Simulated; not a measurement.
## 1T-NiO2 monolayer in a perpendicular field

Aim: how the 1T-NiO2 monolayer screens a field along its normal, and what the field does to its bands. A positive field points along +c.

Calculated with an electronic-structure code; plane-wave DFT, PBE-D3(BJ), built-in PAW.

Most raw output is cut from this account.

## 1. The structure

The cell holds 3 atoms: 2 O and 1 Ni. Its edges and angles: a = 2.590 Å, b = 2.590 Å, c = 34.990 Å, α = 90.0°, β = 90.0°, γ = 120.0°. Vacuum lies along c.

## 2. Relaxing the slab

The starting cell is a guess, so the in-plane lattice and the atoms are relaxed first, with the slab cut off from its images along the normal.

input.yaml reads:

```yaml
crystal:
  lattice:
    - [2.589848, 0.0, 0.0]
    - [-1.294924, 2.2428741599, 0.0]
    - [0.0, 0.0, 34.9898191986]
  atoms:
    - { symbol: O, position: [0.6666666667, 0.3333333333, 0.4715657405] }
    - { symbol: Ni, position: [0.0, 0.0, 0.5] }
    - { symbol: O, position: [0.3333333333, 0.6666666667, 0.5284342595] }
  periodic: [true, true, false]
kpoints:
  mp_grid: { grid: [12, 12, 1] }
hamiltonian:
  xc: pbe
  dispersion: d3bj
scf:
  occupations: { method: fermi_dirac, width: 0.05 }
  convergence: { dr2_threshold: 1.0e-09 }
relax:
  f_tol: 0.004
  max_steps: 90
  cell: {}
output:
  write_potential: true
  write_density: true
  volumetric_format: npy
```

On the command line:

```console
$ dft run input.yaml --threads 2 --pin off --max-ram 3072MiB --backend cpu --events-out ev --progress --plain --runs-dir out
```

Wall time 29 s (2 threads of Arm Neoverse V1, shared host); peak memory 0.5 GiB.

This run has no spin polarisation, although Ni can carry a moment.

The steps of the relaxation:

```
step  energy less that of the first step (eV)  largest force component (eV/Å)  volume (Å³)
   1                                   0.0000                          1.3236       203.25
   2                                  -0.3799                          0.6992       216.77
   3                                  -0.5393                          0.1796       232.58
   4                                  -0.5416                          0.0398       234.70
   5                                  -0.5416                          0.0044       234.84
   6                                  -0.5416                          0.0000       234.81
  7*                                  -0.6074                          0.0114       234.81
   8                                  -0.6114                          0.0014       238.31
   9                                  -0.6109                          0.0025       239.35
 10*                                  -0.6147                          0.0024       239.35
```

Relaxation steps marked * repeat the geometry before them on a plane-wave basis chosen anew for their cell, so energy and pressure can jump there.

Forces are held to the 12 operations that the run works with; a distortion that breaks them can't arise in this run.

```
cell as run  before  after  change
      a (Å)   2.590  2.810  +8.5 %
      b (Å)   2.590  2.810  +8.5 %
```

The atoms that moved most (Å, along periodic axes as changes of fractional coordinates times the final cell, across vacuum about the mean position):

```
atom     dx     dy      dz  length
  O1  0.000  0.000   0.049   0.049
  O3  0.000  0.000  -0.049   0.049
```

The relaxed structure:

```xyz
3
Lattice="2.8105 0.0000 0.0000 -1.4052 2.4339 0.0000 0.0000 0.0000 34.9898" Properties=species:S:1:pos:R:3
O     1.4052    0.8113   16.5489
Ni    0.0000    0.0000   17.4949
O     0.0000    1.6226   18.4409
```

The lattice constant a goes from 2.590 to 2.810 Å.

## 3. Single point, field 0

A sawtooth potential applies the field, turning back in the middle of the vacuum. With the dipole correction the typed value is the field outside the slab. The induced dipole is small, so the SCF threshold is tight.

The cell differs from the one that the last finished run ended in (c 34.990 → 19.892 Å).

input.yaml reads:

```yaml
crystal:
  lattice:
    - [2.8104628718, 0.0, 0.0]
    - [-1.4052314359, 2.4339322434, 0.0]
    - [0.0, 0.0, 19.8920497574]
  atoms:
    - { symbol: O, position: [0.6666666667, 0.3333333333, 0.4524420615] }
    - { symbol: Ni, position: [0.0, 0.0, 0.5] }
    - { symbol: O, position: [0.3333333333, 0.6666666667, 0.5475579385] }
kpoints:
  mp_grid: { grid: [18, 18, 1] }
  band_path:
    path: [[0, 0, 0], [0.5, 0, 0], [0.33333333, 0.33333333, 0], [0, 0, 0]]
    npoints: 16
hamiltonian:
  xc: pbe
  dispersion: d3bj
scf:
  occupations: { method: fermi_dirac, width: 0.02585 }
  convergence: { dr2_threshold: 1.0e-10 }
efield:
  axis: 3
  dipole_correction: true
  ramp_position: 0.97
  ramp_width: 0.06
  amplitude: 0
output:
  dos: { projected: true, e_range: [-6, 5] }
  write_potential: true
  write_density: true
  volumetric_format: npy
  elf: true
```

The job ended after 12 s (2 threads; peak memory 0.4 GiB; 23 s of CPU time).

This step gave:

- gap on the k-mesh: 1.316 eV
- dipole along the normal: 1.47e-7 e·Å
- gap along the path: 1.316 eV
- smallest direct gap along the path: 1.517 eV
- ionisation energy, upper face: 8.110 eV
- electron affinity, upper face: 6.794 eV
- gap, the smaller of path and mesh: 1.316 eV

Running mean over a fixed 2.5 Å (it still follows the layers) of the planar mean; the ramp of the sawtooth is left out. Table of electron's electrostatic potential energy less the Fermi level by z:

```
z (Å)  electron's electrostatic potential energy less the Fermi level (eV)
  3.0                                                                 7.44
  3.5                                                                 7.44
  4.0                                                                 7.44
  4.5                                                                 7.44
  5.0                                                                 7.44
  5.5                                                                 7.44
  6.0                                                                 7.44
  6.5                                                                 7.41
  7.0                                                                 7.25
  7.5                                                                 6.07
  8.0                                                                 3.17
  8.5                                                               -0.914
  9.0                                                                -5.58
  9.5                                                                -9.24
 10.0                                                                -10.7
 10.5                                                                -8.58
 11.0                                                                -4.61
 11.5                                                               0.0615
 12.0                                                                 3.89
 12.5                                                                 6.49
 13.0                                                                 7.31
 13.5                                                                 7.42
 14.0                                                                 7.44
 14.5                                                                 7.44
 15.0                                                                 7.44
 15.5                                                                 7.44
 16.0                                                                 7.44
 16.5                                                                 7.44
 17.0                                                                 7.44
```

The density of states has structure finer than the step of the table below, so its rows give means over 0.25 eV, whole bins alone (the curve runs from -6 to 2.63 eV). Peaks (eV: height): -4.180: 9.34, -1.970: 9.71, -1.400: 6.04, -0.900: 6.32, 1.000: 14.0, 1.060: 10.1, 1.530: 6.09.

Table of density of states by energy, zero at the Fermi level of the run, which the smearing sets inside the gap; means over each step:

energy (eV), density of states (states/eV a cell) and a bar:
```
    -5.75        3.6 ################
    -5.50        3.8 #################
    -5.25        3.0 ##############
    -5.00        3.0 ##############
    -4.75        1.0 #####
    -4.50        0.9 ####
    -4.25        5.6 ##########################
    -4.00        3.4 ###############
    -3.75        1.9 #########
    -3.50        2.3 ##########
    -3.25        1.3 ######
    -3.00        1.1 #####
    -2.75        1.3 ######
    -2.50        1.6 #######
    -2.25        2.7 ############
    -2.00        6.5 ##############################
    -1.75        3.9 ##################
    -1.50        5.0 #######################
    -1.25        4.7 ######################
    -1.00        4.2 ###################
    -0.75        1.9 #########
    -0.50        0.0 
    -0.25        0.0 
     0.00        0.0 
     0.25        0.0 
     0.50        0.0 
     0.75        2.5 ############
     1.00        6.4 #############################
     1.25        2.7 ############
     1.50        4.0 ##################
     1.75        0.6 ###
     2.00        0.0
```

Projected DOS per atom over height of the atomic layer and energy from the Fermi level. Layers: O Ni O from below.

Values in states/eV, 22 rows by 3 columns, each cell a mean:
```
0.00 0.00 0.00
0.00 0.00 0.00
0.69 0.93 0.69
0.96 1.42 0.96
1.21 1.96 1.21
0.03 0.05 0.03
0.00 0.00 0.00
0.00 0.00 0.00
0.32 0.76 0.32
1.13 2.15 1.13
1.32 2.14 1.32
0.87 3.57 0.87
0.55 1.71 0.55
0.39 0.55 0.39
0.30 0.53 0.30
0.57 0.83 0.57
0.77 1.20 0.77
1.23 1.76 1.23
0.26 0.27 0.26
0.96 0.95 0.96
1.00 1.39 1.00
0.99 1.55 0.99
```
Columns: height of the atomic layer (Å) from 9 to 10.9; rows upwards: energy from the Fermi level (eV) from -5.96 to 2.59.

The electronic bands at the labelled points (eV, zero at the Fermi level of the run, which the smearing sets inside the gap):

```
  point  band 12  band 13  band 14  band 15  band 16  band 17  band 18  band 19
      Γ    -1.87    -1.56    -1.56    -0.75     1.75     1.75     6.62     7.12
halfway    -1.96    -1.32    -1.28    -0.88     0.65     1.53     8.37     8.59
      M    -2.30    -2.23    -2.13    -1.54     1.10     1.64    11.64    12.24
halfway    -2.79    -2.16    -1.70    -1.22     1.07     1.24    12.50    12.93
      K    -3.27    -2.28    -1.27    -1.27     1.00     1.00    13.82    13.83
halfway    -1.96    -1.67    -1.05    -0.91     0.82     1.19     8.92     9.06
      Γ    -1.87    -1.56    -1.56    -0.75     1.75     1.75     6.62     7.12
```

Electrostatic potential energy in the ca plane at fractional y = 0.000, with atoms of Ni within 0.2 Å of it. With pseudopotentials it is smooth inside the atoms' cores, unlike the true potential.

Values in eV, 5 rows by 16 columns, each cell a mean:
```
  4   4   4   4   4   3   3  -4 -42 -20   2   3   3   4   4   4
  4   4   4   4   4   3   3  -1 -12  -5   2   3   4   4   4   4
  4   4   4   4   4   3   3  -1  -4  -3   2   3   4   4   4   4
  4   4   4   4   4   3   3  -2 -24  -9   2   3   3   4   4   4
  4   4   4   4   4   3   3  -5 -44 -23   2   3   3   4   4   4
```
Columns run along c (16.0 Å, from fractional 0.07 to 0.88 of the cell; values clipped at the 3rd and 97th percentile), rows up along a (2.8 Å). Atoms in or near the plane, at fractional coordinates: Ni at (0.50, 0.00).

ELF in the ca plane at fractional y = 0.000, with atoms of Ni within 0.2 Å of it. It is the smooth field of the valence electrons, not physical close to the nuclei.

Ten even steps from '0' (0.00) to '9' (0.64), each cell a mean:
```
00000000000000000000125874210000000000000000
00000000000000000001222432221000000000000000
00000000000000000125773224775200000000000000
00000000000000000148996227997410000000000000
00000000000000000147985226986310000000000000
00000000000000000013442223443100000000000000
00000000000000000000123653210000000000000000
00000000000000000000136995310000000000000000
```
Columns run along c (16.0 Å, from fractional 0.07 to 0.88 of the cell), rows up along a (2.8 Å). Atoms in or near the plane, at fractional coordinates: Ni at (0.50, 0.00).

Valence density in the ca plane at fractional y = 0.000, with atoms of Ni within 0.2 Å of it. It is the smooth field of the valence electrons, not physical close to the nuclei.

Ten steps, logarithmic in the rise over the least value, from '0' (0 e/Å³) to '9' (40 e/Å³), each cell a mean:
```
00000000000000000000015885100000000000000000
00000000000000000000013542100000000000000000
00000000000000000000111111110000000000000000
00000000000000000000111111110000000000000000
00000000000000000000111111110000000000000000
00000000000000000000012332100000000000000000
00000000000000000000014774100000000000000000
00000000000000000000026996100000000000000000
```
Columns run along c (16.0 Å, from fractional 0.07 to 0.88 of the cell), rows up along a (2.8 Å). Atoms in or near the plane, at fractional coordinates: Ni at (0.50, 0.00).

The gap is 1.32 eV, with the valence edge 8.11 eV and the conduction edge 6.79 eV under the upper vacuum level.

## 4. Atoms held, field 0.1 V/Å

Changes to input.yaml since step 3:

```diff
@@ -25,5 +25,4 @@
   ramp_width: 0.06
-  amplitude: 0
+  amplitude: 0.1
 output:
-  dos: { projected: true, e_range: [-6, 5] }
   write_potential: true
@@ -31,2 +30 @@
   volumetric_format: npy
-  elf: true
```

Elapsed: 13 s, on 2 threads; peak memory 0.38 GiB; 26 s of CPU time.

The dipole is 0.0115 e·Å, and the gap 1.316 eV.

## 5. Single point, field -0.1 V/Å

Changes to input.yaml since step 4:

```diff
@@ -25,3 +25,3 @@
   ramp_width: 0.06
-  amplitude: 0.1
+  amplitude: -0.1
 output:
```

Wall time 13 s (2 threads); peak memory 0.38 GiB.

The dipole is -0.0115 e·Å, and the gap 1.316 eV.

## 6. Response, atoms held

This step: plane-wave DFT, PBE-D3(BJ), built-in PAW; response to a field along the normal, atoms held.

The dipoles give the slope, and the difference of two potentials shows where the field is screened.

Numbers from this step:

| Quantity | Value |
| --- | --- |
| equivalent conductor thickness p/(ε₀AE) | 3.055 Å |
| distance between the outer atoms | 1.892 Å |

Dipole of the cell against applied field:

```
applied field (V/Å)  dipole of the cell (e·Å)
            -0.1000                   -0.0115
             0.0000                    1.5e-7
             0.1000                    0.0115
```

Local field over the applied field, running mean. From the potentials at -0.1 and 0.1 V/Å; running mean over 2.5 Å. Local field over applied field against z:

```
z (Å)  local field over applied field
  4.5                           1.000
  5.0                           1.000
  5.5                           0.998
  6.0                           0.993
  6.5                           0.976
  7.0                           0.926
  7.5                           0.817
  8.0                           0.658
  8.5                           0.473
  9.0                           0.293
  9.5                           0.157
 10.0                           0.116
 10.5                           0.180
 11.0                           0.330
 11.5                           0.513
 12.0                           0.696
 12.5                           0.846
 13.0                           0.942
 13.5                           0.982
 14.0                           0.995
 14.5                           0.999
 15.0                           1.000
 15.5                           1.000
```

Electrons, planar mean, per unit field. The induced electron density by z:

```
z (Å)  induced electron density (e/Å³ per V/Å)
 4.13                                   1.4e-7
 4.57                                   5.4e-7
 4.86                                   1.1e-6
 5.30                                   3.8e-6
 5.75                                   1.3e-5
 6.19                                   4.2e-5
 6.48                                   8.8e-5
 6.93                                   2.7e-4
 7.37                                   7.5e-4
 7.81                                  0.00192
 8.10                                  0.00315
 8.55                                  0.00361
 8.99                                  0.00212
 9.28                                  0.00201
 9.72                                   1.6e-4
10.17                                  -1.6e-4
10.61                                 -0.00201
10.90                                 -0.00212
11.35                                 -0.00361
11.79                                 -0.00315
12.08                                 -0.00192
12.52                                  -7.5e-4
12.97                                  -2.7e-4
13.41                                  -8.8e-5
13.70                                  -4.2e-5
14.15                                  -1.3e-5
14.59                                  -3.8e-6
15.03                                  -1.1e-6
15.32                                  -5.4e-7
15.77                                  -1.4e-7
```

The smaller of the gaps on the path and on the k-mesh, counted as 0 under 0.03 eV. The gap stays at 1.32 eV for applied field from -0.1 to 0.1 V/Å.

By hand: between -0.1 and 0.1 V/Å the dipole changes by 0.02310 e·Å, a slope of 0.1155 e·Å²/V. A perfect conductor of thickness t has p = ε₀AEt, so t = 180.95 × 0.1155 / 6.840 = 3.06 Å (e/ε₀ = 180.95 V·Å, A in Å²).

The induced dipole is that of a conductor 3.06 Å thick.

## 7. Results

| Item | Value |
| --- | --- |
| gap without field | 1.32 eV |
| ionisation energy, upper face | 8.11 eV |
| electron affinity, upper face | 6.79 eV |
| equivalent conductor thickness, atoms held | 3.06 Å |

In words: The induced dipole equals that of a perfect conductor 3.06 Å thick, while the outer atoms lie 1.89 Å apart; an out-of-plane ε follows only once a thickness t is chosen, by 1 − 1/ε = 3.06 Å / t. The gap stays within 0.01 eV of 1.32 eV over the fields run, up to 0.1 V/Å in size. Semilocal functionals give gaps that are too small, and excitons are not included. The main runs have no spin polarisation; a magnetic state could lie lower and would change these results.

[Logs are printed without paths, hosts, clocks, repeated set-up lines and the standing remarks that a program may print on its own settings, such as how far it seeks lower states.]

[Hosts, paths, dates, database ids (printed as entryN), source tags and the programs' standing remarks are cut or masked in the printed files.]

[Maps of the electrostatic potential energy from the program leave out the sawtooth potential of an applied field or a dipole correction, so their vacuum need not be flat; planar profiles and work functions include it.]

[The density of states shown here was stored with 400 of the rows of the run's finer table, so its peaks can read low, often by over a quarter, or be missed, and its means over a window can be off by a tenth or more.]
